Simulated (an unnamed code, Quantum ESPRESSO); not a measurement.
## Mode couplings of MgAu in the L11 ordering in a second program

What λ does ph.x give for MgAu in the L11 ordering, and how does it hang on the broadening? The first relaxation steps of the session are not shown, so no cell shown is the starting entry, unless a step says so.

Main program and level: the unnamed code and Quantum ESPRESSO 7.5; DFT PBE, scalar-relativistic, plane waves, PAW, in the first sound run; inputs show where later runs differ.

The structure was built from a prototype and need not be the compound's stable phase.

## (1) The cell after earlier relaxation steps

Symmetry: R-3m, No. 166, trigonal system. Conventional cell: a = 3.306 Å, b = 3.306 Å, c = 12.409 Å, α = 90.00°, β = 90.00°, γ = 120.00°. Nearest to Au lie 6 Mg at 2.81 Å. Nearest to Mg lie 6 Au at 2.81 Å. Farther neighbours are not listed.

Coordinates:

```cif
data_structure
_symmetry_space_group_name_H-M 'P 1'
_symmetry_Int_Tables_number 1
_cell_length_a 4.5554
_cell_length_b 4.5554
_cell_length_c 4.5554
_cell_angle_alpha 42.549
_cell_angle_beta 42.549
_cell_angle_gamma 42.549
_cell_volume 39.14
loop_
_atom_site_label
_atom_site_type_symbol
_atom_site_fract_x
_atom_site_fract_y
_atom_site_fract_z
_atom_site_occupancy
Au1 Au 0.00000 0.00000 0.00000 1
Mg2 Mg 0.50000 0.50000 0.50000 1
```

## (2) Relaxing tightly for phonons

Phonons are second derivatives about the minimum, so the remaining forces must be small: the thresholds are tightened. Earlier relaxation steps are not shown.

input.yaml reads:

```yaml
crystal:
  lattice:
    - [3.9464115776, 1.60892099, 1.60892099]
    - [1.60892099, 3.9464115776, 1.60892099]
    - [1.60892099, 1.60892099, 3.9464115776]
  atoms:
    - { symbol: Au, position: [0.0, 0.0, 0.0] }
    - { symbol: Mg, position: [0.5, 0.5, 0.5] }
kpoints:
  mp_grid: { grid: [12, 12, 12] }
hamiltonian:
  xc: pbe
scf:
  occupations: { method: methfessel_paxton, width: 0.2 }
output:
  forces: true
  stress: true
  eigenvalues: true
relax:
  adjacent_minimum: "off"
  f_tol: 0.001
  max_steps: 60
  cell: { stress_tol: 0.01 }
```

Launch:

```
dft run input.yaml --threads 4 --pin off --max-ram 8192MiB --backend cpu --events-out ev --progress --plain --runs-dir out
```

Numbers of over 12 decimals in the logs are rounded to 6 here.

The program printed:

```text
[the first part of the log is left out]
  E_hartree    = 1469.760579
  E_xc         = -257.473311
  E_vxc        = -313.188887  (∫ρ·V_xc dr)
  E_paw        = -9998.679724  (= ΣΔE_a)
  E_vpaw       = -389.597165  (= ΣTr[D̂ρ^β])
  E_aug_tail   = 0.001386  (compensation charges beyond the density's cutoff)
  E_ewald      = -3389.817638
  E_smearing   = 0.000150  (= −TS)
  E_closure    = -0.000000  (closes the sum)
  Σ components = -15073.895216   (vs F -15073.895216, Δ=0.00e0)
--- Forces (eV/Å), atoms counted from 1 ---
  atom   1  Au    -0.00000000     0.00000000    -0.00000000
  atom   2  Mg    -0.00000000    -0.00000000     0.00000000
  max |Σ_I F_I| component: 9.68e-29 eV/Å
--- Stress (GPa, compression-positive) ---
        0.000577       0.000089       0.000089
        0.000089       0.000577       0.000089
        0.000089       0.000089       0.000577
  P = ⅓ Tr σ = 0.0006 GPa (0.006 kbar)
--- Band table (eV; the first three rows and the last of 189) ---
  k-point 0: bands = ["-93.4363", "-63.6565", "-44.9652", "-44.8049", "-44.8049", "-30.4091", "-30.4091", "-30.3994", "3.9622", "6.9478", "7.9063", "7.9063", "8.3276", "8.3276", "13.1327", "16.3366", "23.1535", "23.1535", "24.0887"]
  k-point 1: bands = ["-93.4363", "-63.6564", "-44.9650", "-44.8070", "-44.8055", "-30.4103", "-30.4094", "-30.3993", "4.1129", "7.0106", "7.8604", "7.9773", "8.2240", "8.3108", "13.2781", "16.4825", "21.6772", "22.7457", "23.4800"]
  k-point 2: bands = ["-93.4361", "-63.6562", "-44.9644", "-44.8125", "-44.8069", "-30.4134", "-30.4102", "-30.3991", "4.5512", "7.1655", "7.7652", "7.9827", "8.1527", "8.2913", "13.6270", "16.9332", "19.3070", "22.1039", "22.6243"]
  k-point 188: bands = ["-93.4363", "-63.6565", "-44.9653", "-44.8049", "-44.8049", "-30.4093", "-30.4093", "-30.4006", "5.5188", "7.2270", "7.8963", "7.8963", "7.9307", "8.4187", "8.4187", "21.8927", "22.1677", "22.1677", "25.0224"]
--- Relaxed structure (4 steps of the walk, 4 accepted, 1 SCFs on fresh bases) ---
  F+E_penalty+E_count = -15073.89521644 eV   max|allowed force component| = 5.259e-29 eV/Å   (the final SCF, on the basis selected at the relaxed cell)
  cell:  # Å, volume = 39.1266 Å³
    - [3.947286, 1.611223, 1.611223]
    - [1.611223, 3.947286, 1.611223]
    - [1.611223, 1.611223, 3.947286]
  atoms:
    - { symbol: Au, position: [0, 0, 0] }
    - { symbol: Mg, position: [0.500000, 0.500000, 0.500000] }
```

It took 7.8 s on 4 threads of Arm Neoverse V2, shared host; peak memory 0.43 GiB.

The steps of the relaxation:

```tsv
step	energy less that of the first step (eV)	largest force component (eV/Å)	pressure (GPa)	volume (Å³)
1	0.0000	0.0000	0.00	39.14
2	0.0000	0.0000	0.00	39.14
3	0.0000	0.0000	-0.01	39.13
4	0.0000	0.0000	0.00	39.13
5	0.0000	0.0000	0.00	39.13
```

The log counts 1 steps on a newly chosen plane-wave basis, not all of them marked here; energy and pressure can jump at such steps.

```tsv
conventional cell, symmetrised	before	after	change
a (Å)	3.306	3.304	-0.1 %
b (Å)	3.306	3.304	-0.1 %
c (Å)	12.409	12.418	+0.1 %
volume (Å³/atom)	19.57	19.56	-0.0 %
```

The relaxed structure:

```xyz
2
Lattice="3.9473 1.6112 1.6112 1.6112 3.9473 1.6112 1.6112 1.6112 3.9473" Properties=species:S:1:pos:R:3 pbc="T T T"
Au    0.0000    0.0000    0.0000
Mg    3.5849    3.5849    3.5849
```

This step gave:

| Property | Result |
| --- | --- |
| pressure | 5.77e-4 GPa |
| volume per atom | 19.56 Å³ |
| metallic on mesh | yes |
| gap on the k-mesh | 0 eV |

The largest force is now zero by symmetry and the largest stress component 5.8e-4 GPa.

## (3) Ground state with pw.x

ph.x needs a tightly converged ground state on the same k mesh; the cell is that of the step before.

This step: DFT PBE, scalar-relativistic, plane waves, GBRV ultrasoft pseudopotentials (Quantum ESPRESSO 7.5).

pw.in reads:

```
&CONTROL
  calculation = 'scf'
  prefix      = 'x'
  outdir      = './tmp'
  pseudo_dir  = './pseudo'
  tprnfor     = .true.
  tstress     = .true.
/
&SYSTEM
  ibrav       = 0
  nat         = 2
  ntyp        = 2
  ecutwfc     = 52.0
  ecutrho     = 416.0
  occupations = 'smearing'
  smearing    = 'gaussian'
  degauss     = 0.01469973
  nbnd        = 20
/
&ELECTRONS
  conv_thr    = 1.0d-11
  mixing_beta = 0.5
/
ATOMIC_SPECIES
 Au    196.9666  Au.upf
 Mg     24.3050  Mg.upf
CELL_PARAMETERS angstrom
     3.947285655    1.611222533    1.611222533
     1.611222533    3.947285655    1.611222533
     1.611222533    1.611222533    3.947285655
ATOMIC_POSITIONS crystal
 Au     0.000000000   0.000000000   0.000000000
 Mg     0.500000000   0.500000000   0.500000000
K_POINTS automatic
 8 8 8 0 0 0
```

Launch:

```
OMP_NUM_THREADS=1 mpirun -n 4 pw.x -nk 4 -in pw.in > pw.x.log
```

The program printed:

```text
Program PWSCF v.7.5

     This program is part of the open-source Quantum ESPRESSO suite
     for quantum simulation of materials; please cite
         "P. Giannozzi et al., J. Phys.:Condens. Matter 21 395502 (2009);
         "P. Giannozzi et al., J. Phys.:Condens. Matter 29 465901 (2017);
         "P. Giannozzi et al., J. Chem. Phys. 152 154105 (2020);
     in publications or presentations arising from this work. More details at

     Message from routine setup:
     using ibrav=0 with symmetry is DISCOURAGED, use correct ibrav instead

     G-vector sticks info
     --------------------
     sticks:   dense  smooth     PW     G-vecs:    dense   smooth      PW
     Sum        1649     831    273                37725    13373    2469

     Using Slab Decomposition

     bravais-lattice index     =            0
     lattice parameter (alat)  =       8.6129  a.u.
     unit-cell volume          =     264.0393 (a.u.)^3
     number of atoms/cell      =            2
     number of atomic types    =            2
     number of electrons       =        21.00
     number of Kohn-Sham states=           20
     kinetic-energy cutoff     =      52.0000  Ry
     charge density cutoff     =     416.0000  Ry
     scf convergence threshold =      1.0E-11
     mixing beta               =       0.5000
     number of iterations used =            8  plain     mixing
     Exchange-correlation=  SLA  PW   PBX  PBC
                           (   1   4   3   4   0   0   0)

     celldm(1)=   8.612911  celldm(2)=   0.000000  celldm(3)=   0.000000
     celldm(4)=   0.000000  celldm(5)=   0.000000  celldm(6)=   0.000000

     crystal axes: (cart. coord. in units of alat)
               a(1) = (   0.866059   0.353512   0.353512 )
               a(2) = (   0.353512   0.866059   0.353512 )
               a(3) = (   0.353512   0.353512   0.866059 )

     reciprocal axes: (cart. coord. in units 2 pi/alat)
               b(1) = (  1.512592 -0.438449 -0.438449 )
               b(2) = ( -0.438449  1.512592 -0.438449 )
               b(3) = ( -0.438449 -0.438449  1.512592 )

     PseudoPot. # 1 for Au read from file:
     ./pseudo/Au.upf
     Pseudo is Ultrasoft + core correction, Zval = 11.0
     Using radial grid of  985 points,  7 beta functions with:
                l(1) =   0
                l(2) =   0
                l(3) =   1
                l(4) =   1
                l(5) =   2
                l(6) =   2
                l(7) =   3
     Q(r) pseudized with  6 coefficients,  rinner =    1.900   1.900   1.900
                                                       1.900   1.900   1.900
                                                       1.900

     PseudoPot. # 2 for Mg read from file:
     ./pseudo/Mg.upf
     Pseudo is Ultrasoft, Zval = 10.0
     Using radial grid of  821 points,  7 beta functions with:
                l(1) =   0
                l(2) =   0
                l(3) =   0
                l(4) =   1
                l(5) =   1
                l(6) =   2
                l(7) =   2
     Q(r) pseudized with  8 coefficients,  rinner =    1.200   1.200   1.200
                                                       1.200   1.200

     atomic species   valence    mass     pseudopotential
     Au               11.00   196.96660     Au( 1.00)
     Mg               10.00    24.30500     Mg( 1.00)

     12 Sym. Ops., with inversion, found

   Cartesian axes

     site n.     atom                  positions (alat units)
         1        Au     tau(   1) = (   0.0000000   0.0000000   0.0000000  )
         2        Mg     tau(   2) = (   0.7865417   0.7865417   0.7865417  )

     number of k points=    65  Gaussian smearing, width (Ry)=  0.0147
                       cart. coord. in units 2pi/alat
        k(    1) = (   0.0000000   0.0000000   0.0000000), wk =   0.0039062
        k(    2) = (  -0.0548061  -0.0548061   0.1890740), wk =   0.0234375
        k(    3) = (  -0.1096123  -0.1096123   0.3781481), wk =   0.0234375
        k(    4) = (  -0.1644184  -0.1644184   0.5672221), wk =   0.0234375
        k(    5) = (   0.2192246   0.2192246  -0.7562962), wk =   0.0117188
        k(    6) = (  -0.1096123   0.1342679   0.1342679), wk =   0.0234375
        k(    7) = (  -0.1644184   0.0794618   0.3233420), wk =   0.0468750
        k(    8) = (  -0.2192246   0.0246556   0.5124160), wk =   0.0468750
        k(    9) = (   0.1644184   0.4082986  -0.8111023), wk =   0.0468750
        k(   10) = (   0.1096123   0.3534925  -0.6220283), wk =   0.0468750
        k(   11) = (   0.0548061   0.2986863  -0.4329542), wk =   0.0468750
        k(   12) = (   0.0000000   0.2438802  -0.2438802), wk =   0.0234375
        k(   13) = (  -0.2192246   0.2685358   0.2685358), wk =   0.0234375
        k(   14) = (  -0.2740307   0.2137297   0.4576099), wk =   0.0468750
        k(   15) = (   0.1096123   0.5973726  -0.8659085), wk =   0.0468750
        k(   16) = (   0.0548061   0.5425665  -0.6768344), wk =   0.0468750
[...]
k(   58) = (   0.7069849  -0.7562962  -0.2685358), wk =   0.0234375
        k(   59) = (   0.7069849  -0.5124160  -0.5124160), wk =   0.0234375
        k(   60) = (   0.2383853   0.2383853   0.2383853), wk =   0.0078125
        k(   61) = (   0.6220283   0.6220283  -1.0851330), wk =   0.0234375
        k(   62) = (   0.5672221   0.5672221  -0.8960590), wk =   0.0234375
        k(   63) = (   1.0056712  -0.7014901  -0.7014901), wk =   0.0234375
        k(   64) = (   0.9508651  -0.7562962  -0.5124160), wk =   0.0234375
        k(   65) = (  -0.3178471  -0.3178471  -0.3178471), wk =   0.0039062

     Dense  grid:    37725 G-vectors     FFT dimensions: (  60,  60,  60)

     Smooth grid:    13373 G-vectors     FFT dimensions: (  40,  40,  40)

     Check: negative core charge=   -0.000001

     Initial potential from superposition of free atoms

     starting charge      20.6996, renormalised to      21.0000
     Starting wfcs are   14 randomized atomic wfcs +    6 random wfcs

     Self-consistent Calculation

     iteration #  1     ecut=    52.00 Ry     beta= 0.50
     Davidson diagonalization with overlap
     ethr =  1.00E-02,  avg # of iterations =  6.1

     total energy              =    -240.26383574 Ry
     estimated scf accuracy    <       0.30033029 Ry

     iteration #  2     ecut=    52.00 Ry     beta= 0.50
     Davidson diagonalization with overlap
     ethr =  1.43E-03,  avg # of iterations =  2.0

     total energy              =    -240.34780540 Ry
     estimated scf accuracy    <       0.11498608 Ry

[...]
6.8683   7.6979   8.7908  13.0953  15.5289  17.6673  17.9815  19.5813
    20.0557  21.2080  24.1874  29.8956

          k =-0.1096 0.1343 0.1343 (  1661 PWs)   bands (ev):

   -66.0045 -32.7763 -32.7744 -32.7659   2.0288   4.7365   5.4779   5.7246
     5.7500   5.9583  10.6604  14.8236  18.8758  19.4023  20.2359  21.2628
    23.7974  23.8936  24.7673  25.6973

          k =-0.1644 0.0795 0.3233 (  1665 PWs)   bands (ev):

   -66.0042 -32.7802 -32.7758 -32.7655   2.7096   4.9461   5.2950   5.5069
     5.8308   6.1082  10.7933  15.8657  16.1770  17.7104  19.0256  21.5403
    22.3781  23.4491  25.6872  27.5731

          k =-0.2192 0.0247 0.5124 (  1665 PWs)   bands (ev):

   -66.0038 -32.7855 -32.7779 -32.7650   3.7828   4.8928   5.3534   5.4760
     5.6947   6.7221  11.2094  12.8773  16.8755  16.9937  17.8341  19.2453
    22.3820  24.3900  24.9121  26.4963

          k = 0.1644 0.4083-0.8111 (  1672 PWs)   bands (ev):

[...]
21.8966  22.3831  25.4752  28.3733

          k = 0.1096 0.3535-0.6220 (  1676 PWs)   bands (ev):

[...]
21.8373  23.7236  25.5614  28.7251

          k = 0.0548 0.2987-0.4330 (  1668 PWs)   bands (ev):

[...]
22.2269  25.3805  25.6108  27.3515

          k = 0.0000 0.2439-0.2439 (  1661 PWs)   bands (ev):

[...]
22.3237  23.7431  25.3064  28.0346

          k =-0.2192 0.2685 0.2685 (  1680 PWs)   bands (ev):

[...]
24.2334  24.2382  26.2986  28.0143

          k =-0.2740 0.2137 0.4576 (  1670 PWs)   bands (ev):

[...]
22.1806  25.1135  26.1554  28.0539

          k = 0.1096 0.5974-0.8659 (  1677 PWs)   bands (ev):

[...]
22.5051  24.8203  25.4365  28.4580

          k = 0.0548 0.5426-0.6768 (  1683 PWs)   bands (ev):

[...]
23.4757  25.0503  27.1208  27.9526

          k = 0.0000 0.4878-0.4878 (  1679 PWs)   bands (ev):

[...]
k =-0.3288 0.4028 0.4028 (  1665 PWs)   bands (ev):

[...]
k = 0.0548 0.7864-0.9207 (  1677 PWs)   bands (ev):

[...]
k =-0.0000 0.7316-0.7316 (  1689 PWs)   bands (ev):

[...]
k = 0.4384-0.5371-0.5371 (  1670 PWs)   bands (ev):

[...]
k = 0.0795 0.0795 0.0795 (  1659 PWs)   bands (ev):

[...]
k = 0.0247 0.0247 0.2685 (  1663 PWs)   bands (ev):

[...]
k =-0.0302-0.0302 0.4576 (  1664 PWs)   bands (ev):

[...]
k = 0.3535 0.3535-0.8659 (  1668 PWs)   bands (ev):

[...]
k = 0.2987 0.2987-0.6768 (  1683 PWs)   bands (ev):

[...]
k = 0.2439 0.2439-0.4878 (  1673 PWs)   bands (ev):

[...]
k = 0.1891 0.1891-0.2987 (  1659 PWs)   bands (ev):

[...]
k =-0.0302 0.2137 0.2137 (  1668 PWs)   bands (ev):

[...]
k =-0.0850 0.1589 0.4028 (  1663 PWs)   bands (ev):

[...]
k = 0.2987 0.5426-0.9207 (  1665 PWs)   bands (ev):

[...]
k = 0.2439 0.4878-0.7316 (  1671 PWs)   bands (ev):

[...]
k = 0.1891 0.4330-0.5426 (  1673 PWs)   bands (ev):

[...]
k =-0.1398 0.3480 0.3480 (  1676 PWs)   bands (ev):

[...]
k = 0.6275-0.5919-0.5919 (  1676 PWs)   bands (ev):

[...]
k = 0.5727-0.6467-0.4028 (  1673 PWs)   bands (ev):

[...]
k = 0.5179-0.7015-0.2137 (  1679 PWs)   bands (ev):

[...]
k = 0.4631-0.7563-0.0247 (  1680 PWs)   bands (ev):

[...]
k = 0.5179-0.4576-0.4576 (  1680 PWs)   bands (ev):

[...]
k = 0.4631-0.5124-0.2685 (  1677 PWs)   bands (ev):

[...]
k = 0.4083-0.3233-0.3233 (  1671 PWs)   bands (ev):

[...]
k = 0.1589 0.1589 0.1589 (  1665 PWs)   bands (ev):

[...]
k = 0.1041 0.1041 0.3480 (  1668 PWs)   bands (ev):

[...]
k = 0.4878 0.4878-0.9755 (  1668 PWs)   bands (ev):

[...]
k = 0.4330 0.4330-0.7864 (  1673 PWs)   bands (ev):

[...]
k = 0.3781 0.3781-0.5974 (  1673 PWs)   bands (ev):

[...]
k = 0.0493 0.2932 0.2932 (  1678 PWs)   bands (ev):

[...]
k = 0.4330 0.6768-1.0303 (  1675 PWs)   bands (ev):

[...]
k = 0.3781 0.6220-0.8413 (  1673 PWs)   bands (ev):

[...]
k = 0.3233 0.5672-0.6522 (  1676 PWs)   bands (ev):

[...]
k = 0.8166-0.6467-0.6467 (  1677 PWs)   bands (ev):

[...]
k = 0.7618-0.7015-0.4576 (  1681 PWs)   bands (ev):

[...]
k = 0.7070-0.7563-0.2685 (  1680 PWs)   bands (ev):

[...]
23.1752  24.1760  25.1338  27.2812

          k = 0.7070-0.5124-0.5124 (  1678 PWs)   bands (ev):

[...]
23.2520  24.3226  25.3193  26.6468

          k = 0.2384 0.2384 0.2384 (  1668 PWs)   bands (ev):

[...]
22.4697  24.4909  24.6848  24.6848

          k = 0.6220 0.6220-1.0851 (  1670 PWs)   bands (ev):

[...]
23.3048  24.0146  24.1613  25.5549

          k = 0.5672 0.5672-0.8961 (  1664 PWs)   bands (ev):

   -66.0041 -32.7821 -32.7760 -32.7657   4.3115   4.5535   5.4772   5.6853
     5.8675   6.1980   7.3864  14.0458  17.7551  19.2787  20.6455  23.2891
    23.2963  23.8873  25.1366  25.9864

          k = 1.0057-0.7015-0.7015 (  1677 PWs)   bands (ev):

   -66.0045 -32.7763 -32.7745 -32.7666   3.5041   4.7467   5.4782   5.6378
     5.7116   6.0401   6.4562  17.5783  18.8046  19.6886  22.3059  22.3531
    23.9342  24.4469  24.6894  25.3379

          k = 0.9509-0.7563-0.5124 (  1682 PWs)   bands (ev):

   -66.0042 -32.7801 -32.7759 -32.7660   4.1965   4.6001   5.3453   5.6095
     5.8817   6.1523   7.0209  15.4683  16.7292  20.8639  20.8766  22.8600
    23.5169  23.9722  25.0771  25.9458

          k =-0.3178-0.3178-0.3178 (  1662 PWs)   bands (ev):

   -66.0047 -32.7739 -32.7739 -32.7670   3.2103   4.8898   5.5626   5.5626
     5.5726   6.0635   6.0635  19.5860  19.8389  19.8389  22.7146  22.7146
    23.4292  23.4776  24.4001  24.4001

     the Fermi energy is     9.7864 ev

!    total energy              =    -240.36817041 Ry
     estimated scf accuracy    <          6.5E-12 Ry
     smearing contrib. (-TS)   =      -0.00114971 Ry
     internal energy E=F+TS    =    -240.36702070 Ry

     The total energy is F=E-TS. E is the sum of the following terms:
     one-electron contribution =     -95.32266191 Ry
     hartree contribution      =      58.47777743 Ry
     xc contribution           =     -79.12031096 Ry
     ewald contribution        =    -124.40182526 Ry

     convergence has been achieved in  10 iterations

     Forces acting on atoms (cartesian axes, Ry/au):

     atom    1 type  1   force =    -0.00000000    0.00000000   -0.00000000
     atom    2 type  2   force =    -0.00000000    0.00000000    0.00000000

     Total force =     0.000000     Total SCF correction =     0.000000

     Computing stress (Cartesian axis) and pressure

          total   stress  (Ry/bohr**3)                   (kbar)     P=       -1.37
  -0.00000931  -0.00002237  -0.00002237           -1.37       -3.29       -3.29
  -0.00002237  -0.00000931  -0.00002237           -3.29       -1.37       -3.29
  -0.00002237  -0.00002237  -0.00000931           -3.29       -3.29       -1.37

     Writing all to output data dir ./tmp/x.save/ :
     XML data file, charge density, pseudopotentials, collected wavefunctions

   JOB DONE.
```

Numbers from this step:

```
pressure : -0.137 GPa
```

With these potentials, mesh and smearing the cell is at -0.14 GPa.

[end of part 1 of 3]

[Logs are printed without paths, hosts, clocks, repeated set-up lines and the standing remarks that a program may print on its own settings, such as how far it seeks lower states.]

[Hosts, paths, dates, database ids (printed as entryN), source tags and the programs' standing remarks are cut or masked in the printed files.]
